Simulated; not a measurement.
## C(111) with F on 75 % of the top atoms and H on the rest: bands and core levels

Wanted: the XPS lines and the band structure of C(111) with F on 75 % of the top atoms and H on the rest.

Method: DFT, PBE, plane-wave PAW, scalar-relativistic; PAW set soft_1.

Report form: the programs' logs are mostly left out.

**1. The starting structure**

The cell holds 32 atoms: 3 F, 5 H and 24 C. Its edges and angles: a = 5.044 Å, b = 5.044 Å, c = 21.024 Å, α = 90.0°, β = 90.0°, γ = 60.0°. It derives from C. How the cell was made: terminated face; group: F; share of top atoms: 0.75; rest: H; oxygen in back bonds: 0; lower face: H. Regions: ad, 4 atoms (3 F and 1 H); L1, 4 atoms (4 C); L2, 4 atoms (4 C); L3, 4 atoms (4 C); mid, 4 atoms (4 C); rest, 12 atoms (8 C and 4 H). Vacuum lies along c.

**2. Relaxing the atoms**

Levels and vacuum steps follow bond lengths, so the atoms are relaxed first. 12 atoms are held to stand for the bulk. A dipole correction cancels the field between unlike faces.

File input.yaml:

```yaml
crystal:
  lattice:
    - [5.044499777, 0.0, 0.0]
    - [2.5222498885, 4.3686649563, 0.0]
    - [0.0, 0.0, 21.0236689229]
  atoms:
    - { symbol: F, position: [0.0, 0.0, 0.667041941] }
    - { symbol: F, position: [0.5, 0.0, 0.667041941] }
    - { symbol: F, position: [0.0, 0.5, 0.667041941] }
    - { symbol: H, position: [0.5, 0.5, 0.654674927] }
    - { symbol: C, position: [0.0, 0.0, 0.606158182] }
    - { symbol: C, position: [0.5, 0.0, 0.606158182] }
    - { symbol: C, position: [0.0, 0.5, 0.606158182] }
    - { symbol: C, position: [0.5, 0.5, 0.606158182] }
[... 20 atom lines left out ...]
    - { symbol: H, position: [0.0, 0.0, 0.332958059] }
    - { symbol: H, position: [0.5, 0.0, 0.332958059] }
    - { symbol: H, position: [0.0, 0.5, 0.332958059] }
    - { symbol: H, position: [0.5, 0.5, 0.332958059] }
kpoints:
  mp_grid: { grid: [6, 6, 1] }
scf:
  occupations: { method: fermi_dirac, width: 0.02 }
  n_extra_bands: 23
hamiltonian:
  xc: pbe
  pseudopotentials: { kind: paw, paw: { folder: soft_1 } }
output:
  forces: true
  write_potential: true
  volumetric_format: []
efield:
  axis: 3
  dipole_correction: true
relax:
  f_tol: 0.03
  max_steps: 70
  constraints: [{ sites: [20, 21, 22, 23, 24, 25, 26, 27, 28, 29, 30, 31] }]
```

On the command line:

```console
$ dft run input.yaml --threads 4 --pin off --max-ram 11264MiB --backend cpu --events-out ev --progress --plain --runs-dir out
```

Elapsed: 2.3 min, on 4 threads of Intel Xeon at 2.50GHz (Skylake/Cascade Lake), shared host; peak memory 1.1 GiB.

Relaxation path:

```csv
step,energy less that of the first step (eV),largest force component (eV/Å)
1,0.0000,4.8802
2,-0.6345,2.1574
3,-0.7802,0.5057
4,-0.7899,0.0590
5,-0.7901,0.0117
```

The run keeps the 6 symmetry operations that it works with, so distortions that break them were not tested.

The atoms that moved most (Å):

```csv
atom,dx,dy,dz,length
F3,0.000,0.001,0.096,0.096
F1,-0.001,0.000,0.096,0.096
F2,0.001,0.000,0.096,0.096
H4,0.000,0.000,0.079,0.079
C10,0.005,0.003,0.011,0.012
C9,-0.005,0.003,0.011,0.012
C12,0.000,-0.006,0.011,0.012
C6,-0.002,0.001,-0.009,0.009
```

This step gave:

```
free energy                                                         : -8522.9097 eV
Fermi energy                                                        : 2.157 eV
symmetry operations                                                 : 6
gap on the k-mesh                                                   : 2.713 eV
ionisation potential, upper face                                    : 7.206 eV
upper vacuum level less the lowest empty level (Kohn–Sham affinity) : 4.493 eV
ionisation potential, lower face                                    : 3.512 eV
```

The relaxation ends 25 meV an atom lower, with a largest force component of 0.012 eV/Å on the free atoms.

**3. Layer-resolved bands, DOS and potential**

The main run: bands along the zone's path, each state's share in the top and middle regions, the DOS and the planar potential. The cell holds 4 small cells, so the bands are unfolded.

File input.yaml:

```yaml
crystal:
  lattice:
    - [5.044499777, 0.0, 0.0]
    - [2.5222498885, 4.3686649563, 0.0]
    - [0.0, 0.0, 21.0236689229]
  atoms:
    - { symbol: F, position: [-0.000112487, -0.000112487, 0.6715937728] }
    - { symbol: F, position: [0.5002249739, -0.000112487, 0.6715937728] }
    - { symbol: F, position: [-0.000112487, 0.5002249739, 0.6715937728] }
    - { symbol: H, position: [0.5, 0.5, 0.6584328733] }
    - { symbol: C, position: [0.0002943563, 0.0002943563, 0.605723401] }
    - { symbol: C, position: [0.4994112875, 0.0002943563, 0.605723401] }
    - { symbol: C, position: [0.0002943563, 0.4994112875, 0.605723401] }
    - { symbol: C, position: [0.5, 0.5, 0.6062823407] }
[... 20 atom lines left out ...]
    - { symbol: H, position: [0.0, 0.0, 0.332958059] }
    - { symbol: H, position: [0.5, 0.0, 0.332958059] }
    - { symbol: H, position: [0.0, 0.5, 0.332958059] }
    - { symbol: H, position: [0.5, 0.5, 0.332958059] }
kpoints:
  mp_grid: { grid: [6, 6, 1] }
scf:
  occupations: { method: fermi_dirac, width: 0.02 }
  n_extra_bands: 23
hamiltonian:
  xc: pbe
  pseudopotentials: { kind: paw, paw: { folder: soft_1 } }
output:
  forces: true
  write_potential: true
  volumetric_format: []
  dos:
    projected:
      site_lists:
        adsorbate: [0, 1, 2, 3]
        layer_1: [4, 5, 6, 7]
        layer_2: [8, 9, 10, 11]
        layer_3: [12, 13, 14, 15]
        middle: [16, 17, 18, 19]
        other_layers: [20, 21, 22, 23, 24, 25, 26, 27, 28, 29, 30, 31]
    de: 0.05
    e_range: [-30, 12]
    method: { smearing: { sigma: 0.12, scheme: gaussian } }
  eigenstates:
    kpoints:
      - [0.33333333, -0.33333333, 0.0]
      - [0.25, -0.375, 0.0]
      - [0.16666667, -0.41666667, 0.0]
      - [0.08333333, -0.45833333, 0.0]
      - [0.0, 0.5, 0.0]
      - [-0.08333333, 0.45833333, 0.0]
      # [... 29 more points ...]
      - [0.25, 0.5, 0.0]
      - [0.29166667, -0.41666667, 0.0]
    e_range: [-8.0, 6.0]
    unfold:
      supercell_matrix: [[2, 0, 0], [0, 2, 0], [0, 0, 1]]
      layers:
        axis: 3
        edges: [0.142696, 0.438976, 0.439076, 0.561344, 0.561444, 0.861853]
efield:
  axis: 3
  dipole_correction: true
```

It took 2.8 min on 4 threads; peak memory 1.8 GiB.

This step gave:

```
Fermi energy                                                        : 2.149 eV
gap on the k-mesh                                                   : 2.714 eV
zero of energy                                                      : valence-band maximum
share of occupied states in no projected shell                      : 0.004 of the occupied states in the window
upper vacuum level less the lowest empty level (Kohn–Sham affinity) : 4.492 eV
```

A(k,E), total over k along the path and E. Zero: valence-band maximum.

Ten even steps from '0' (0.01 eV⁻¹) to '9' (3.70 eV⁻¹), each cell a mean:
```
431122433569997322322222221344
011221242123333212222443332110
000011013322222243222224310000
000001100232222321233221000000
000000120012221001210000000000
000000012100000012000000000000
000000000221112210000000000000
000000000012221000000000000000
000000000000000000000000000000
000000000000000000000000000000
000000000000100000000000000000
000000000014552000000000000000
000000000244444310000000000000
000000013446555422100000000000
000001234565765653321111100000
001122344556456444432222211100
222223334443224543344433322222
222332244432222344332333332222
223222545422112445444333343322
432124444322121233433344323344
544344334210001133334433321235
222332232111111112221234455332
```
Columns: k along the path (Å⁻¹) from 0 to 3.93; rows upwards: E (eV) from -6.34 to 7.06.

A(k,E), top over k along the path and E. Zero: valence-band maximum.

Ten even steps from '_' (0.00 eV⁻¹) to '@' (1.20 eV⁻¹), each cell a mean:
```
--::....::::::::::--++%%@@@@**::::::::::::::::::::::..::::--
..........::----::::::::--::::::........::::--::::::........
______________..::----------------::::::....::----..________
____________________..::::::............::::::..____________
____________________________________________________________
____________________________________________________________
____________________________________________________________
____________________________________________________________
____________________________________________________________
____________________________________________________________
________________________..__________________________________
____________________..++##**--..____________________________
__________________--**++====**==::..________________________
____________..::==**++******##++====--....__________________
______....::--==******======++##**======--------::....______
....::--====++##++++==++++++====**++==============----::::..
++++++==++****==================--++++======----========++++
****++****==--====++++++++++++++++==++++--::--------==++****
----==------==++**##**++====**##****==++**++============----
::::::::::--==++++++--::::::::==++++**++==++++**++----::::::
======--====++==++--..........::======++**++======--::::----
==--::--------++--::::::::::::::::--::::::==++++****++--====
```
Columns: k along the path (Å⁻¹) from 0 to 3.93; rows upwards: E (eV) from -6.34 to 7.06.

A(k,E), middle over k along the path and E. Zero: valence-band maximum.

Values in eV⁻¹, 12 rows by 16 columns, each cell a mean:
```
0.33 0.21 0.19 0.30 0.38 0.51 0.78 0.66 0.24 0.20 0.18 0.29 0.24 0.38 0.29 0.35
0.03 0.04 0.06 0.06 0.13 0.17 0.16 0.17 0.22 0.27 0.27 0.36 0.52 0.21 0.05 0.03
0.01 0.01 0.01 0.03 0.03 0.04 0.06 0.05 0.03 0.07 0.12 0.09 0.05 0.02 0.01 0.01
0.00 0.00 0.00 0.01 0.02 0.04 0.04 0.04 0.04 0.02 0.01 0.01 0.01 0.01 0.00 0.00
0.00 0.00 0.00 0.01 0.01 0.02 0.03 0.03 0.01 0.01 0.01 0.01 0.01 0.01 0.00 0.00
0.00 0.00 0.01 0.01 0.02 0.03 0.08 0.06 0.02 0.01 0.01 0.01 0.01 0.01 0.00 0.00
0.01 0.01 0.01 0.02 0.05 0.31 0.54 0.48 0.19 0.04 0.02 0.01 0.01 0.01 0.01 0.01
0.01 0.01 0.04 0.13 0.36 0.50 0.57 0.51 0.47 0.29 0.11 0.05 0.04 0.02 0.01 0.01
0.06 0.10 0.21 0.33 0.49 0.73 0.85 0.88 0.61 0.44 0.44 0.28 0.20 0.14 0.08 0.06
0.16 0.25 0.26 0.35 0.52 0.48 0.11 0.21 0.56 0.48 0.33 0.44 0.48 0.42 0.23 0.16
0.37 0.26 0.34 0.57 0.51 0.22 0.13 0.14 0.34 0.49 0.47 0.34 0.30 0.31 0.39 0.38
0.48 0.40 0.46 0.28 0.39 0.11 0.09 0.09 0.21 0.30 0.32 0.41 0.42 0.36 0.36 0.48
```
Columns: k along the path (Å⁻¹) from 0 to 3.93; rows upwards: E (eV) from -6.34 to 7.06.

A(k,E), bottom over k along the path and E. Zero: valence-band maximum.

Values in eV⁻¹, 12 rows by 16 columns, each cell a mean:
```
0.44 0.41 0.33 0.36 0.33 0.50 0.70 0.62 0.31 0.41 0.43 0.64 0.50 0.40 0.43 0.47
0.03 0.06 0.46 0.29 0.28 0.23 0.16 0.17 0.31 0.30 0.50 0.42 0.37 0.19 0.05 0.03
0.01 0.01 0.05 0.48 0.35 0.20 0.27 0.25 0.17 0.54 0.36 0.07 0.03 0.02 0.01 0.01
0.01 0.01 0.01 0.05 0.41 0.61 0.50 0.55 0.62 0.20 0.03 0.02 0.01 0.01 0.01 0.01
0.00 0.00 0.01 0.02 0.04 0.11 0.24 0.18 0.07 0.03 0.01 0.01 0.01 0.01 0.00 0.00
0.00 0.00 0.01 0.01 0.02 0.04 0.08 0.07 0.03 0.02 0.01 0.01 0.01 0.01 0.00 0.00
0.00 0.01 0.01 0.02 0.04 0.22 0.48 0.38 0.13 0.03 0.02 0.01 0.01 0.01 0.01 0.00
0.01 0.01 0.02 0.09 0.29 0.71 0.89 0.86 0.55 0.20 0.06 0.03 0.02 0.02 0.01 0.01
0.02 0.05 0.14 0.26 0.55 0.67 0.47 0.56 0.64 0.54 0.41 0.18 0.12 0.07 0.03 0.02
0.08 0.19 0.23 0.39 0.56 0.31 0.08 0.13 0.46 0.43 0.43 0.52 0.52 0.37 0.14 0.07
0.59 0.34 0.39 0.65 0.50 0.19 0.16 0.17 0.30 0.46 0.40 0.47 0.49 0.47 0.53 0.61
0.42 0.45 0.59 0.40 0.28 0.12 0.11 0.11 0.17 0.36 0.29 0.31 0.39 0.56 0.48 0.42
```
Columns: k along the path (Å⁻¹) from 0 to 3.93; rows upwards: E (eV) from -6.34 to 7.06.

Peaks of A(k,E) at the labelled points: for each region the eleven nearest the zero at most, each over 6 % of that point's highest, less those above the energy where the solved bands run out; weight and spread sum the levels within three half widths or 0.3 eV, so near peaks share levels. Peaks of the spectral function, the first 40 of 90 rows:

```csv
point,weight on,E (eV),A (1/eV),weight near the peak,rms spread of levels (eV)
K,total,-5.72,1.843,1.914,0.276
K,total,-5.12,2.756,2.078,0.144
K,total,-4.06,1.057,1.055,0.297
K,total,-3.52,1.127,1.557,0.405
K,total,-3.08,1.188,1.162,0.246
K,total,7,1.938,1.772,0.173
K,top,-5.74,0.717,0.626,0.261
K,top,-4.04,0.711,0.846,0.296
K,top,-3.52,0.939,1.269,0.393
K,top,-3.08,0.958,0.996,0.249
K,top,6.68,0.546,0.418,0.163
K,middle,-5.72,0.744,0.818,0.245
K,middle,-5.22,0.868,1.02,0.274
K,middle,-4.04,0.224,0.155,0.25
K,middle,-3.52,0.124,0.233,0.448
K,middle,-3.08,0.192,0.142,0.208
K,middle,6.68,0.6,0.536,0.17
K,bottom,-5.1,1.575,1.159,0.126
K,bottom,7.02,1.213,0.824,0.102
Γ,total,-5.96,0.766,0.465,0.089
Γ,total,-4.88,1.027,0.563,0.036
Γ,total,-4.22,0.888,0.46,0.156
Γ,total,-3.4,1.135,0.774,0.138
Γ,total,-1.96,3.958,3.264,0.232
Γ,total,-0.92,3.371,1.901,0
Γ,total,0,3.292,1.935,0
Γ,total,2.72,1.664,0.997,0
Γ,total,4.48,1.728,0.986,0
Γ,total,5.2,1.188,0.745,0.175
Γ,total,6.68,5.023,4.036,0.161
Γ,top,-5.96,0.393,0.253,0.115
Γ,top,-4.86,0.436,0.214,0.041
Γ,top,-4.22,0.779,0.451,0.154
Γ,top,-3.42,0.963,0.674,0.113
Γ,top,-2.5,0.823,0.648,0.29
Γ,top,-1.88,0.682,0.414,0.1
Γ,top,-0.92,1.293,0.745,0
Γ,top,0,1.345,0.799,0
Γ,top,5.22,0.603,0.443,0.174
Γ,top,6.82,1.566,1.201,0.11
```

The DOS has structure finer than the step of the table below, so its rows give means over 2 eV, whole bins alone (the curve runs from -27.0 to 7.84 eV). Peaks (eV: height): total -10.2: 14.7, -5.9: 14.9, -5.3: 14.8, 7.1: 16.3; C 2p -6.7: 10.1, -5.9: 11.1, -5.3: 11.1, -4.4: 9.20; F 2p -4.1: 3.67, -3.6: 3.88, -3.1: 3.82, -2.6: 3.29; C 2s -15.6: 3.91, -14.7: 5.41, -11.1: 3.61, -10.2: 4.29; H 1s -4.3: 1.00, 4.7: 1.21, 5.6: 0.809, 7.7: 0.871.

The DOS by E, zero at the valence-band maximum; means over each step; values in states/eV/cell:

```csv
E (eV),total,C 2p,F 2p,C 2s,H 1s,F 2s
-24,2.56,0.285,0.0658,0.216,0.00138,1.99
-22,0,0,0,0,0,0
-20,0.968,0.254,7.0e-4,0.683,0.0144,0.00891
-18,2.40,0.868,0.00594,1.42,0.0453,0.0366
-16,3.55,1.32,0.0234,2.04,0.0736,0.0648
-14,4.01,1.64,0.0442,2.16,0.0929,0.0560
-12,4.31,2.53,0.113,1.45,0.131,0.0578
-10,4.86,2.98,0.243,1.37,0.177,0.0649
-8,7.65,5.18,1.14,0.811,0.327,0.135
-6,10.9,8.07,1.69,0.612,0.483,0.0437
-4,11.4,7.68,2.75,0.380,0.506,0.00732
-2,7.16,4.86,1.90,0.138,0.228,0.00117
0,0.762,0.649,0.0978,0.00954,0.00138,3.0e-5
2,0.174,0.0221,4.4e-4,0.00664,0.0362,1.2e-4
4,1.77,0.289,0.00749,0.171,0.365,0.00212
6,7.94,3.32,0.272,1.30,0.449,0.0784
```

Simulated valence spectra by photon energy, shown to 13 eV, since a deeper line would dwarf them at some energies; the 100 % can be that line's tail at the edge; this run's widths, added to any smearing of the DOS itself: Gaussian 0.1 eV, Lorentzian 0.1 eV plus 0.03 an eV of depth. Intensity against binding energy, zero at the valence-band maximum; values in % of the maximum within 13 eV:

```csv
binding energy (eV),21.2 eV,60 eV,1253.6 eV,1486.7 eV,8047.8 eV
-1,1.02,0.915,1.09,1.07,0.864
0,6.57,4.30,2.97,2.77,1.44
1,19.9,15.6,10.6,9.74,4.07
2,74.0,68.8,48.2,44.2,17.1
3,94.9,95.5,71.0,65.4,26.7
4,95.3,93.0,72.2,66.8,30.0
5,90.6,64.0,55.6,52.8,32.6
6,86.3,64.2,61.6,59.0,40.4
7,57.5,44.9,53.5,52.4,43.4
8,73.3,62.0,98.7,98.6,94.5
9,25.1,18.1,35.6,36.0,36.1
10,32.5,22.4,64.6,66.2,71.7
11,35.7,26.4,82.5,84.8,93.2
12,-,15.2,48.8,50.2,55.1
```

Maxima picked by a test of local sharpness, so broad peaks and shoulders can be missing; peaks within 0.45 eV of a curve's cut are left out. Valence peaks, by row, the first 40 of 69 rows:

```csv
photon energy (eV),binding energy (eV),height (% of the maximum within 13 eV),main shell,its share (%)
21.2,10.24,43.98,C 2p,81.26
21.2,9.286,30.55,C 2p,80.92
21.2,7.836,74.93,C 2p,75.67
21.2,6.436,90.4,C 2p,78.26
21.2,5.836,93.62,C 2p,77.84
21.2,5.236,99.51,C 2p,79.29
21.2,4.236,100,C 2p,69.21
21.2,3.536,92.95,C 2p,64.52
21.2,3.086,99.23,C 2p,66.93
21.2,2.586,86.84,C 2p,67.27
21.2,2.186,86.2,C 2p,67.68
21.2,1.286,39.23,C 2p,74.38
21.2,0.7862,26.69,C 2p,82.65
60,24.54,25.3,F 2s,77.04
60,11.04,26.61,C 2p,48.47
60,10.19,29.95,C 2p,44.41
60,9.286,21.43,C 2p,43.68
60,7.986,62.2,F 2p,58.4
60,6.586,70.32,F 2p,58.98
60,5.836,70.58,F 2p,58.58
60,5.236,71.94,F 2p,56.26
60,4.086,95.05,F 2p,73.38
60,3.586,98.83,F 2p,77.39
60,3.086,100,F 2p,74.93
60,2.586,87.61,F 2p,74.32
60,2.236,85.51,F 2p,73.93
60,1.336,34.81,F 2p,66.99
1254,24.49,435.3,F 2s,97.11
1254,15.69,86.78,C 2s,82.78
1254,14.64,98.36,C 2s,84.33
1254,13.64,71.29,C 2s,82.95
1254,11.54,69.29,C 2s,71.5
1254,11.04,83.55,C 2s,71.18
1254,10.24,89.28,C 2s,68.45
1254,8.086,100,F 2s,34.24
1254,6.586,74.82,F 2p,40.69
1254,5.836,64.28,F 2p,47.21
1254,4.086,74.29,F 2p,68.91
1254,3.586,75.35,F 2p,74.52
1254,3.086,74.51,F 2p,73.81
```

From the valence-band maximum. The planar mean, electrostatic potential by z:

```csv
z (Å),"planar mean, electrostatic potential (eV)"
0.0,5.44
0.5,4.56
1.0,3.69
1.5,3.51
2.0,3.51
2.5,3.51
3.0,3.51
3.5,3.51
4.0,3.51
4.5,3.51
5.0,3.50
5.5,3.45
6.0,3.24
6.5,2.23
7.0,-1.02
7.5,-1.83
8.0,-13.8
8.5,-18.3
9.0,-7.63
9.5,-1.73
10.0,-12.7
10.5,-19.0
11.0,-9.23
11.5,-1.40
12.0,-11.2
12.5,-19.3
13.0,-10.5
13.5,-0.780
14.0,-3.61
14.5,1.14
15.0,6.67
15.5,7.15
16.0,7.20
16.5,7.20
17.0,7.21
17.5,7.21
18.0,7.21
18.5,7.21
19.0,7.21
19.5,7.21
20.0,7.21
20.5,6.36
```

The intensity has structure finer than the step of the table below, so its rows give means over 2 eV, whole bins alone (the curve runs from -27.0 to 1.44 eV). Peaks (eV: height): F K -3.6: 100.0; F K, E along x -3.6: 146; F K, E along y -3.6: 146; F K, E along z -8.0: 111; C K -11.0: 44.7, -5.2: 100.0.

Shapes are the site's partial DOS without matrix elements, which overweights lines from ligand s bands. Intensity against emission energy less the core level's binding energy, zero at the valence-band maximum; means over each step; 7 of 8 lines; values in % of the unpolarised maximum:

```csv
emission energy less the core level's binding energy (eV),F K,"F K, E along x","F K, E along y","F K, E along z",C K,"C K, E along x","C K, E along y"
-24,1.55,0.162,0.162,4.33,2.68,0.951,0.951
-22,0.260,0.107,0.107,0.565,0.795,0.649,0.649
-20,0.241,0.134,0.134,0.454,3.57,3.50,3.50
-18,0.455,0.200,0.200,0.965,9.95,10.2,10.2
-16,1.06,0.377,0.377,2.43,16.1,17.1,17.1
-14,1.87,0.696,0.696,4.23,18.6,21.1,21.1
-12,4.37,1.65,1.65,9.82,29.1,32.4,32.4
-10,9.64,3.98,3.98,21.0,36.0,35.1,35.1
-8,36.6,14.1,14.1,81.4,61.0,58.1,58.1
-6,52.3,44.1,44.1,68.8,90.6,88.6,88.6
-4,84.5,120,120,13.6,89.2,89.3,89.3
-2,61.2,87.9,87.9,7.92,58.7,59.9,59.9
0,5.97,8.52,8.52,0.866,9.30,12.8,12.8
```

[end of part 1 of 2]

[Logs are printed without paths, hosts, clocks, repeated set-up lines and the standing remarks that a program may print on its own settings, such as how far it seeks lower states.]

[Hosts, paths, dates, database ids (printed as entryN), source tags and the programs' standing remarks are cut or masked in the printed files.]

[Maps of the electrostatic potential energy from the program leave out the sawtooth potential of an applied field or a dipole correction, so their vacuum need not be flat; work functions include it.]
